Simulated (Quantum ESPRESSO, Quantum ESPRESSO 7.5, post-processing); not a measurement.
# 2H-WSSe, 1 layer: a series in the field along the normal

Wanted: a table for 2H-WSSe, 1 layer against the field along the normal, and what can be fitted to it.

Calculated with Quantum ESPRESSO 7.5; plane-wave DFT, PBE, GBRV ultrasoft pseudopotentials (geometry by pw.x at PBE-D3(BJ), GBRV ultrasoft).

Report form: the programs' logs are mostly left out.

### 1. Starting point

The cell holds 3 atoms: 1 Se, 1 W and 1 S. Its edges and angles: a = 3.250 Å, b = 3.250 Å, c = 20.605 Å, α = 90.0°, β = 90.0°, γ = 120.0°. It derives from WSSe. Vacuum lies along c.

Set-up: Cell and atoms are relaxed without a field with a D3(BJ) correction and then held. Sawtooth field with dipole correction, 17 Å of vacuum in the starting cell, Fermi-Dirac smearing of 0.002 Ry; bands along a path at each field.

Members -0.05, 0.1, -0.1, 0.2, -0.2, 0.3 and -0.3 took the same steps and show in the table alone.

This sheet is a model structure: its symmetry is held, and its stability is not tested here.

### 2. Relaxing cell and ions of the reference

What the set-up leaves free in this member is relaxed.

ref.relax.in

```
&control
  prefix = 'ref.relax'
  outdir = './out'
  pseudo_dir = './pseudo'
  nstep = 80
  forc_conv_thr = 0.0004
  calculation = 'vc-relax'
  etot_conv_thr = 1e-06
/
&system
  ibrav = 0
  nat = 3
  ntyp = 3
  ecutwfc = 50
  ecutrho = 250
  vdw_corr = 'grimme-d3'
  dftd3_version = 4
  occupations = 'smearing'
  smearing = 'fd'
  degauss = 0.004
/
&electrons
  conv_thr = 1e-09
  mixing_beta = 0.4
  electron_maxstep = 120
  mixing_mode = 'plain'
/
&ions
/
&cell
  cell_dofree = '2Dxy'
  press_conv_thr = 0.3
/
ATOMIC_SPECIES
  Se  78.9710  se_pbe_v1.uspp.F.UPF
  W   183.8400  w_pbe_v1.2.uspp.F.UPF
  S   32.0600  s_pbe_v1.4.uspp.F.UPF
CELL_PARAMETERS angstrom
  3.25000000000000 0.00000000000000 0.00000000000000
  -1.62500000000000 2.81458256229943 0.00000000000000
  0.00000000000000 0.00000000000000 20.60481280840027
ATOMIC_POSITIONS crystal
  Se  0.333333333300 0.666666666700 0.412524980403
  W   0.000000000000 0.000000000000 0.505256710213
  S   0.333333333300 0.666666666700 0.587475019597
K_POINTS automatic
  12 12 1 0 0 0
```

Launch:

```sh
$ OMP_NUM_THREADS=1 mpirun -n 4 pw.x -nk 4 -in ref.relax.in > ref.relax.out
```

Wall time 3.6 min (4 MPI ranks of Arm Neoverse V2, shared host); peak memory 1 GiB; 14 min of CPU time.

Step by step:

| step | energy less that of the first step (eV) | largest force (eV/Å) | volume (Å³) |
| --- | --- | --- | --- |
| 1 | 0.0000 | 2.6919 | 188.48 |
| 2 | -0.2763 | 1.9943 | 186.45 |
| 3 | -0.4648 | 1.0206 | 184.44 |
| 4 | -0.5172 | 0.1955 | 182.72 |
| 5 | -0.5201 | 0.0531 | 183.28 |
| 6 | -0.5208 | 0.0614 | 183.59 |
| 7 | -0.5216 | 0.0527 | 183.93 |
| 8 | -0.5223 | 0.0325 | 184.43 |
| 9 | -0.5228 | 0.0001 | 185.18 |
| 10 | -0.5228 | 0.0000 | 185.19 |
| 11 | -0.5218 | 0.0001 | 185.19 |

| cell as run | before | after | change |
| --- | --- | --- | --- |
| a (Å) | 3.250 | 3.221 | -0.9 % |
| b (Å) | 3.250 | 3.221 | -0.9 % |

The atoms that moved most (Å, along periodic axes as changes of fractional coordinates times the final cell, across vacuum about the mean position):

| atom | dx | dy | dz | length |
| --- | --- | --- | --- | --- |
| Se1 | 0.000 | 0.000 | 0.178 | 0.178 |
| S3 | 0.000 | 0.000 | -0.164 | 0.164 |
| W2 | 0.000 | 0.000 | -0.014 | 0.014 |

Final coordinates:

```
Se W S
1.0
     3.22149    0.00000    0.00000
    -1.61075    2.78990    0.00000
     0.00000    0.00000   20.60481
Se W S
1 1 1
Direct
  0.33333 0.66667 0.42115
  0.00000 0.00000 0.50459
  0.33333 0.66667 0.57951
```

 The last row is no step: it is a fresh SCF in the final cell with a new plane-wave basis, +1 meV from the row before.

Read from the output:

```
free energy  : -3089.3434 eV
Fermi energy : 0.4964 eV
```

### 3. Self-consistent run, 0 V/Å

The self-consistent run of this member.

Level of this step: plane-wave DFT, PBE, GBRV ultrasoft pseudopotentials (Quantum ESPRESSO 7.5).

m0.scf.in

```
&control
  prefix = 'm0.scf'
  outdir = './out'
  pseudo_dir = './pseudo'
  calculation = 'scf'
  tprnfor = .true.
  tefield = .true.
  dipfield = .true.
/
&system
  ibrav = 0
  nat = 3
  ntyp = 3
  ecutwfc = 40
  ecutrho = 200
  occupations = 'smearing'
  smearing = 'fd'
  degauss = 0.002
  edir = 3
  emaxpos = 0.97
  eopreg = 0.04
  eamp = 0.0
  nbnd = 19
/
&electrons
  conv_thr = 1e-09
  mixing_beta = 0.4
  electron_maxstep = 120
  mixing_mode = 'plain'
/
ATOMIC_SPECIES
  Se  78.9710  se_pbe_v1.uspp.F.UPF
  W   183.8400  w_pbe_v1.2.uspp.F.UPF
  S   32.0600  s_pbe_v1.4.uspp.F.UPF
CELL_PARAMETERS angstrom
  3.22149388300000 0.00000000000000 0.00000000000000
  -1.61074694200000 2.78989554100000 0.00000000000000
  0.00000000000000 0.00000000000000 20.60481280800000
ATOMIC_POSITIONS crystal
  Se  0.333333333300 0.666666666700 0.421149789900
  W   0.000000000000 0.000000000000 0.504593355700
  S   0.333333333300 0.666666666700 0.579513564600
K_POINTS automatic
  12 12 1 0 0 0
```

Launch:

```sh
$ OMP_NUM_THREADS=1 mpirun -n 4 pw.x -nk 4 -in m0.scf.in > m0.scf.out
```

The job ended after 39 s (4 MPI ranks; peak memory 0.47 GiB; 2.6 min of CPU time).

Read from the output:

| Quantity | Value |
| --- | --- |
| free energy | -3088.3131 eV |
| Fermi energy | 0.3373 eV |
| dipole along the normal | -0.03666 e·Å |
| valence top, on the run's zero | -0.3606 eV |
| conduction bottom, on the run's zero | 1.429 eV |
| gap by band count | 1.789 eV |

### 4. Electrostatic potential, 0 V/Å

plot_num = 11 writes the bare and Hartree potential, from which vacuum levels or, in a crystal, the mean potential are read.

m0.pot.in

```
&inputpp
  prefix = 'm0.scf'
  outdir = './out'
  filplot = 'm0.pot.dat'
  plot_num = 11
/
```

Launch:

```sh
$ OMP_NUM_THREADS=1 mpirun -n 4 pp.x -in m0.pot.in > m0.pot.out
```

The job ended after 1.1 s (4 MPI ranks; peak memory 0.13 GiB).

Numbers from this step:

- slope of the potential above: 4.47e-5 eV/Å
- upper vacuum line continued to the top atoms, over the valence top: 5.756 eV
- slope of the potential below: -4.38e-5 eV/Å
- lower vacuum line continued to the bottom atoms, over the valence top: 5.018 eV
- vacuum level at the upper face over the valence top of the mesh: 5.757 eV
- vacuum level at the lower face over the valence top of the mesh: 5.019 eV

Electrostatic potential energy of an electron, with the sawtooth; zero at the highest filled level of the SCF mesh. Potential energy, planar mean against z:

| z (Å) | potential energy, planar mean (eV) |
| --- | --- |
| 0.0 | 5.20 |
| 0.5 | 5.02 |
| 1.0 | 5.02 |
| 1.5 | 5.02 |
| 2.0 | 5.02 |
| 2.5 | 5.02 |
| 3.0 | 5.02 |
| 3.5 | 5.02 |
| 4.0 | 5.02 |
| 4.5 | 5.02 |
| 5.0 | 5.02 |
| 5.5 | 5.01 |
| 6.0 | 5.00 |
| 6.5 | 4.93 |
| 7.0 | 4.65 |
| 7.5 | 3.34 |
| 8.0 | -2.43 |
| 8.5 | -15.5 |
| 9.0 | -13.2 |
| 9.5 | -5.27 |
| 10.0 | -9.71 |
| 10.5 | -11.6 |
| 11.0 | -7.74 |
| 11.5 | -8.59 |
| 12.0 | -12.7 |
| 12.5 | -2.61 |
| 13.0 | 3.96 |
| 13.5 | 5.39 |
| 14.0 | 5.68 |
| 14.5 | 5.74 |
| 15.0 | 5.75 |
| 15.5 | 5.76 |
| 16.0 | 5.76 |
| 16.5 | 5.76 |
| 17.0 | 5.76 |
| 17.5 | 5.76 |
| 18.0 | 5.76 |
| 18.5 | 5.76 |
| 19.0 | 5.76 |
| 19.5 | 5.76 |
| 20.0 | 5.73 |

### 5. Band structure, 0 V/Å

Bands along a path place the edges.

m0.bands.in, as its differences from the input of step 3:

```diff
@@ -1,7 +1,6 @@
 &control
-  prefix = 'm0.scf'
+  prefix = 'm0.bands'
   outdir = './out'
   pseudo_dir = './pseudo'
-  calculation = 'scf'
-  tprnfor = .true.
+  calculation = 'bands'
   tefield = .true.
@@ -25,6 +24,6 @@
 &electrons
-  conv_thr = 1e-09
+  conv_thr = 1e-07
   mixing_beta = 0.4
   electron_maxstep = 120
-  mixing_mode = 'plain'
+  mixing_mode = 'local-TF'
 /
@@ -42,3 +41,7 @@
   S   0.333333333300 0.666666666700 0.579513564600
-K_POINTS automatic
-  12 12 1 0 0 0
+K_POINTS crystal_b
+4
+  0.0000000000 0.0000000000 0.0000000000 10
+  0.5000000000 0.0000000000 0.0000000000 10
+  0.3333333333 0.3333333333 0.0000000000 10
+  0.0000000000 0.0000000000 0.0000000000 1
```

Launch:

```sh
$ cp -r out/m0.scf.save out/m0.bands.save
$ cp out/m0.scf.xml out/m0.bands.xml
$ OMP_NUM_THREADS=1 mpirun -n 4 pw.x -nk 4 -in m0.bands.in > m0.bands.out
```

It took 16 s on 4 MPI ranks; peak memory 0.33 GiB.

Band numbers count within the set of bands kept for display. The electronic bands at the labelled points (eV, zero at the highest filled level of the SCF mesh; v1 is the highest filled band, c1 the lowest empty one):

| point | v4 | v3 | v2 | v1 | c1 | c2 | c3 | c4 |
| --- | --- | --- | --- | --- | --- | --- | --- | --- |
| Γ | -2.31 | -1.21 | -1.21 | -0.16 | 2.97 | 2.97 | 3.22 | 3.22 |
| halfway | -2.56 | -1.76 | -1.55 | -0.85 | 2.03 | 2.54 | 3.11 | 4.10 |
| M | -3.19 | -2.20 | -0.96 | -0.94 | 2.74 | 3.03 | 3.87 | 4.60 |
| halfway | -3.38 | -2.71 | -2.19 | -0.36 | 2.42 | 3.32 | 3.65 | 4.52 |
| K | -3.80 | -3.31 | -2.38 | 0.00 | 1.81 | 3.06 | 3.81 | 5.33 |
| halfway | -3.32 | -2.05 | -1.44 | -0.71 | 1.79 | 2.63 | 2.94 | 4.43 |
| Γ | -2.31 | -1.21 | -1.21 | -0.16 | 2.97 | 2.97 | 3.22 | 3.22 |

Along this path the valence top lies at K and the conduction bottom between K and Γ.

### 6. SCF with pw.x, 0.05 V/Å

m1.scf.in, as its differences from the input of step 3:

```diff
@@ -1,3 +1,3 @@
 &control
-  prefix = 'm0.scf'
+  prefix = 'm1.scf'
   outdir = './out'
@@ -21,3 +21,3 @@
   eopreg = 0.04
-  eamp = 0.0
+  eamp = 0.00097235
   nbnd = 19
@@ -29,2 +29,3 @@
   mixing_mode = 'plain'
+  startingpot = 'file'
 /
```

Launch:

```sh
$ cp -r out/m0.scf.save out/m1.scf.save
$ OMP_NUM_THREADS=1 mpirun -n 4 pw.x -nk 4 -in m1.scf.in > m1.scf.out
```

Run time: 32 s. Hardware: 4 MPI ranks; peak memory 0.51 GiB.

Numbers from this step:

- free energy: -3088.3116 eV
- Fermi energy: 0.3338 eV
- dipole along the normal: -0.02332 e·Å
- valence top, on the run's zero: -0.3560 eV
- conduction bottom, on the run's zero: 1.432 eV
- gap by band count: 1.788 eV

### 7. Ground state, 0.4 V/Å

m9.scf.in, as its differences from the input of step 6:

```diff
@@ -1,3 +1,3 @@
 &control
-  prefix = 'm1.scf'
+  prefix = 'm9.scf'
   outdir = './out'
@@ -21,3 +21,3 @@
   eopreg = 0.04
-  eamp = 0.00097235
+  eamp = 0.00777876
   nbnd = 19
```

Launch:

```sh
$ cp -r out/m0.scf.save out/m9.scf.save
$ OMP_NUM_THREADS=1 mpirun -n 4 pw.x -nk 4 -in m9.scf.in > m9.scf.out
```

Run time: 40 s. Hardware: 4 MPI ranks; peak memory 0.62 GiB.

This step gave:

```
free energy                          : -3088.3198 eV
Fermi energy                         : 0.7912 eV
dipole along the normal              : 0.07004 e·Å
valence top, on the run's zero       : -0.3303 eV
conduction bottom, on the run's zero : 1.443 eV
gap by band count                    : 1.774 eV
```

### 8. Self-consistent run, -0.4 V/Å

m10.scf.in, as its differences from the input of step 7:

```diff
@@ -1,3 +1,3 @@
 &control
-  prefix = 'm9.scf'
+  prefix = 'm10.scf'
   outdir = './out'
@@ -21,3 +21,3 @@
   eopreg = 0.04
-  eamp = 0.00777876
+  eamp = -0.00777876
   nbnd = 19
```

Launch:

```sh
$ cp -r out/m0.scf.save out/m10.scf.save
$ OMP_NUM_THREADS=1 mpirun -n 4 pw.x -nk 4 -in m10.scf.in > m10.scf.out
```

Wall time 41 s (4 MPI ranks); peak memory 0.79 GiB; 2.7 min of CPU time.

This step gave:

```
free energy                          : -3088.3490 eV
Fermi energy                         : 0.3147 eV
dipole along the normal              : -0.1432 e·Å
valence top, on the run's zero       : -0.4054 eV
conduction bottom, on the run's zero : 1.395 eV
gap by band count                    : 1.800 eV
```

### 9. The series side by side

The series in one table, energies over the lowest:

| the field along the normal | dipole (e Å) | gap along the path (eV) | upper vacuum line at the top atoms, over the zero (eV) | lower vacuum line at the bottom atoms, over the zero (eV) | energy (eV) |
| --- | --- | --- | --- | --- | --- |
| -0.4 V/Å | -0.1432 | 1.8 | 6.153 | 4.576 | 0.0000 |
| -0.3 V/Å | -0.1165 | 1.798 | 6.051 | 4.685 | 0.0130 |
| -0.2 V/Å | -0.08986 | 1.795 | 5.951 | 4.795 | 0.0233 |
| -0.1 V/Å | -0.06327 | 1.792 | 5.854 | 4.906 | 0.0310 |
| -0.05 V/Å | -0.04995 | 1.791 | 5.805 | 4.962 | 0.0338 |
| 0 V/Å | -0.03666 | 1.789 | 5.756 | 5.018 | 0.0360 |
| 0.05 V/Å | -0.02332 | 1.788 | 5.708 | 5.075 | 0.0375 |
| 0.1 V/Å | -0.009973 | 1.786 | 5.66 | 5.133 | 0.0383 |
| 0.2 V/Å | 0.01659 | 1.782 | 5.566 | 5.247 | 0.0380 |
| 0.3 V/Å | 0.04333 | 1.778 | 5.472 | 5.365 | 0.0350 |
| 0.4 V/Å | 0.07004 | 1.774 | 5.379 | 5.483 | 0.0293 |

### 10. Worked from the printed numbers

4πα/A = 180.95 × 0.2664 e Å²/V / 8.988 Å² = 5.36 Å.

In linear response the energy changes by −(p₀ + p)E/2: at 0.2 V/Å, −(-0.0367 + 0.0166) × 0.2/2 = 0.0020 eV; the runs give 0.0020 eV.

### 11. Summary of results

| Quantity | Value |
| --- | --- |
| 4πα/A from the weak fields | 5.36 Å |
| gap along the path, at -0.4 V/Å and at 0.4 V/Å | 1.80, 1.77 eV |
| upper vacuum line at the top atoms, over the zero, at -0.4 V/Å and at 0.4 V/Å | 6.15, 5.38 eV |
| lower vacuum line at the bottom atoms, over the zero, at -0.4 V/Å and at 0.4 V/Å | 4.58, 5.48 eV |

**Reading.** The series holds 11 members; 4πα/A from the weak fields: 5.36 Å (PBE, GBRV ultrasoft). The strongest fields leave the weak-field line by 0.1 % of the induced dipole. From -0.4 V/Å to 0.4 V/Å the gap along the path falls from 1.80 to 1.77 eV. From -0.4 V/Å to 0.4 V/Å the upper vacuum line at the top atoms, over the zero falls from 6.15 to 5.38 eV. From -0.4 V/Å to 0.4 V/Å the lower vacuum line at the bottom atoms, over the zero rises from 4.58 to 5.48 eV. Ions are held; semilocal gaps are too small; in strong fields empty levels can belong to the vacuum.

[Logs are printed without paths, hosts, clocks, repeated set-up lines and the standing remarks that a program may print on its own settings, such as how far it seeks lower states.]

[Hosts, paths, dates, database ids (printed as entryN), source tags and the programs' standing remarks are cut or masked in the printed files.]

[Maps of the electrostatic potential energy from the unnamed code leave out the sawtooth potential of an applied field or a dipole correction, so their vacuum need not be flat; planar profiles and work functions include it.]
